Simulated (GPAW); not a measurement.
Consider wurtzite (GaN)1-x(InN)x, x = 0.875.

```xyz
16
Lattice="7.0010 0.0000 0.0000 0.0000 6.0630 0.0000 0.0000 0.0000 5.6383" Properties=species:S:1:pos:R:3 pbc="T T T"
Ga    6.9991    6.0571    5.6357
N     0.0021    1.8738    0.6548
In    0.0015    1.9703    2.8165
N     7.0000    6.0590    3.6534
In    1.7084    3.0333    5.6377
N     1.6379    5.1069    0.6449
In    1.7096    5.0697    2.8171
N     1.7331    3.0376    3.4821
In    3.4978    6.0621    0.0042
N     3.5022    2.0549    0.6609
In    3.5013    2.0310    2.8203
N     3.4985    6.0539    3.4808
In    5.2965    3.0329    5.6375
N     5.3579    5.1082    0.6446
In    5.2854    5.0702    2.8169
N     5.2693    3.0374    3.4820
```

Absorber: atom 2, with 1 Ga at 1.99 Å and 3 In at 2.16 Å (distorted tetrahedral). Method: GPAW, PBE, excited-electron core hole (neutral cell), 16-atom cell with 5.6 Å between holes, 4×4×4 k points, dipole transitions, Gaussian full width 0.9 eV up to 4 eV, rising linearly to 3.5 eV at 25 eV.

Question: What does the N K edge look like?

Main maxima up to 24 eV above the zero (height): 3.7 eV (3.23), 6.0 eV (1.16) and 20.1 eV (1.03). A K edge sees empty p states on the absorber. The total-energy difference is 404.97 eV. One term is added: -7.82 eV, since the hole is spin-paired here and a spin-polarised one costs that much less in the free atom (computed apart). The photon energy is then 397.15 eV. The functional leaves an error of a few eV in such absolute values.

The N K spectrum (energy from the lowest empty level; intensity scaled to a mean of 1 over the first 20 eV):

```
E (eV)  isotropic  ε ∥ x  ε ∥ y  ε ∥ z
 -2.00       0.00   0.00   0.00   0.00
 -1.25       0.00   0.00   0.00   0.00
 -0.50       0.06   0.09   0.06   0.04
  0.25       0.62   0.66   0.63   0.57
  1.00       1.40   1.37   1.22   1.60
  1.75       1.57   1.71   1.27   1.72
  2.50       1.91   1.84   1.50   2.40
  3.25       2.75   3.08   3.04   2.14
  4.00       2.99   2.48   4.21   2.27
  4.75       1.43   1.04   1.70   1.54
  5.50       1.01   0.74   0.88   1.43
  6.25       1.10   0.94   0.83   1.52
  7.00       0.86   0.95   0.83   0.81
  7.75       0.89   1.04   1.08   0.55
  8.50       0.86   1.01   1.13   0.45
  9.25       0.70   0.84   0.83   0.44
 10.00       0.51   0.58   0.45   0.51
 10.75       0.42   0.39   0.31   0.56
 11.50       0.35   0.28   0.26   0.52
 12.25       0.34   0.25   0.27   0.49
 13.00       0.39   0.30   0.36   0.50
 13.75       0.47   0.37   0.49   0.55
 14.50       0.55   0.43   0.58   0.64
 15.25       0.61   0.50   0.64   0.71
 16.00       0.67   0.59   0.73   0.69
 16.75       0.73   0.69   0.89   0.60
 17.50       0.81   0.81   1.09   0.54
 18.25       0.92   0.96   1.23   0.56
 19.00       0.99   1.06   1.25   0.67
 19.75       1.03   1.07   1.16   0.85
 20.50       1.02   1.00   1.04   1.03
 21.25       0.98   0.90   0.94   1.12
 22.00       0.91   0.80   0.85   1.07
 22.75       0.81   0.73   0.77   0.92
 23.50       0.72   0.68   0.71   0.76
 24.25       0.65   0.65   0.65   0.64
 25.00       0.60   0.64   0.58   0.58
 25.75       0.57   0.63   0.51   0.57
 26.50       0.55   0.62   0.45   0.58
 27.25       0.54   0.62   0.41   0.61
```

The cell shows no gap over 0.35 eV; the host's own band filling, the defect's levels or the functional may be the cause. The holes are only 5.6 Å apart, so the shape is probably not converged with cell size; no larger cell was run here. The mesh is coarse (0.28 Å⁻¹ between points), so small maxima may be mesh ripples.

Wall times of the underlying runs (GPAW, PBE, In7GaN8, 16 atoms, cutoff 500 eV), all on 4 MPI ranks of Arm Neoverse V1, shared host:

| run | k-mesh | spectrum's k-mesh | empty bands | core hole | wall time |
| --- | --- | --- | --- | --- | --- |
| SCF | 3×4×4 | – | – | – | 88 s |
| core-level spectrum | 3×3×3 | 4×4×4 | 124 | XCH | 4.5 min |

[Banner, clock and machine lines of the logs are left out without a mark of their own.]

[Logs are printed without paths, hosts, clocks, repeated set-up lines and the standing remarks that a program may print on its own settings, such as how far it seeks lower states.]

[Hosts, paths, dates, database ids (printed as entryN), source tags and the programs' standing remarks are cut or masked in the printed files.]

[Lists of maxima count a maximum above −3 eV only where it reaches 4 % of the highest in the window and stands out from its surroundings by 2 % of it (1.5 % where it reaches 55 %); shoulders and weaker maxima are passed over, and of the rest the first, up to two pre-edge ones and the few strongest are named.]
